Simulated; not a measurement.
Records of electronic-structure calculations.

```json
{"subject": "Effective band structure of Zn8Se3S5 (Se on 38 % of the S sites, one arrangement)", "lattice_ang": [[0.0, 5.5061, 5.5061], [5.5061, 0.0, 5.5061], [5.5061, 5.5061, 0.0]], "atoms": [["Zn", 0.9934, 0.007, 0.9934], ["Zn", 0.9963, 0.9971, 0.5095], ["Zn", 0.9934, 0.5061, 0.9934], ["Zn", 0.0061, 0.4934, 0.507], ["Zn", 0.5095, 0.9971, 0.9963], ["Zn", 0.4971, 0.0095, 0.4971], ["Zn", 0.507, 0.4934, 0.0061], ["Zn", 0.4971, 0.4963, 0.4971], ["Se", 0.1254, 0.1246, 0.1254], ["S", 0.1254, 0.1246, 0.6246], ["Se", 0.125, 0.625, 0.125], ["S", 0.1254, 0.6254, 0.6246], ["S", 0.6246, 0.1246, 0.1254], ["S", 0.625, 0.125, 0.625], ["S", 0.6246, 0.6254, 0.1254], ["Se", 0.6246, 0.6254, 0.6246]], "method": "DFT, LDA, plane-wave PAW, scalar-relativistic; PAW set soft_1", "program": "unnamed code", "settings_of_one_run": "cutoff 420 eV, 4×4×4 k-mesh, Fermi-Dirac occupations, smearing width 0.02 eV, photon energies (21.2, 60, 150, 1486.7, 5414.7) eV, gaussian fwhm 0.3 eV, lorentzian fwhm at zero 0.05 eV, lorentzian slope 0.05 eV per eV, sample temperature 300 K, light unpolarised, analyser angle 90 deg from the beam (unpolarised) or the polarisation (linear), emission gaussian fwhm 0.5 eV, DOS method Gaussian, spectral half width 0.15 eV, supercell matrix ([2, 0, 0], [0, 2, 0], [0, 0, 2]), paw, PAW set soft 1", "cost": "2 runs, 2.1 min in all on 4 threads of Arm Neoverse V1, shared host (the runs of this entry)", "notes": "The structure was built from a prototype and need not be the compound’s stable phase. Semilocal Kohn–Sham gaps are too small.", "results": {"least_gap_of_the_main_run_on_its_meshes_and_path": "1.42 eV", "valence_top_among_the_solved_points": "0.00 eV, weight 0.90 at (0.00, 0.00, 0.00) of the small cell's zone", "conduction_bottom_among_the_solved_points": "1.42 eV, weight 0.96 at (0.00, 0.00, 0.00) of the small cell's zone", "weight_of_the_stored_levels_near_the_edges_6_ev_each_way_at_most_held_by_levels_of_under_half_a_state": "23 %, in 12.1 levels a point", "strongest_listed_peak_within_13_ev_of_the_zero_at_1486p7_ev": "6.3 eV binding, mostly Zn 3d", "strongest_listed_peak_within_13_ev_of_the_zero_at_21p2_ev": "6.3 eV binding, mostly Zn 3d", "zn_3d_centre_of_the_filled_part": "-6.21 eV (10.0 states an atom)"}}
```

[Logs are printed without paths, hosts, clocks, repeated set-up lines and the standing remarks that a program may print on its own settings, such as how far it seeks lower states.]

[Hosts, paths, dates, database ids (printed as entryN), source tags and the programs' standing remarks are cut or masked in the printed files.]

[Maps of the electrostatic potential energy from the program leave out the sawtooth potential of an applied field or a dipole correction, so their vacuum need not be flat; work functions include it.]
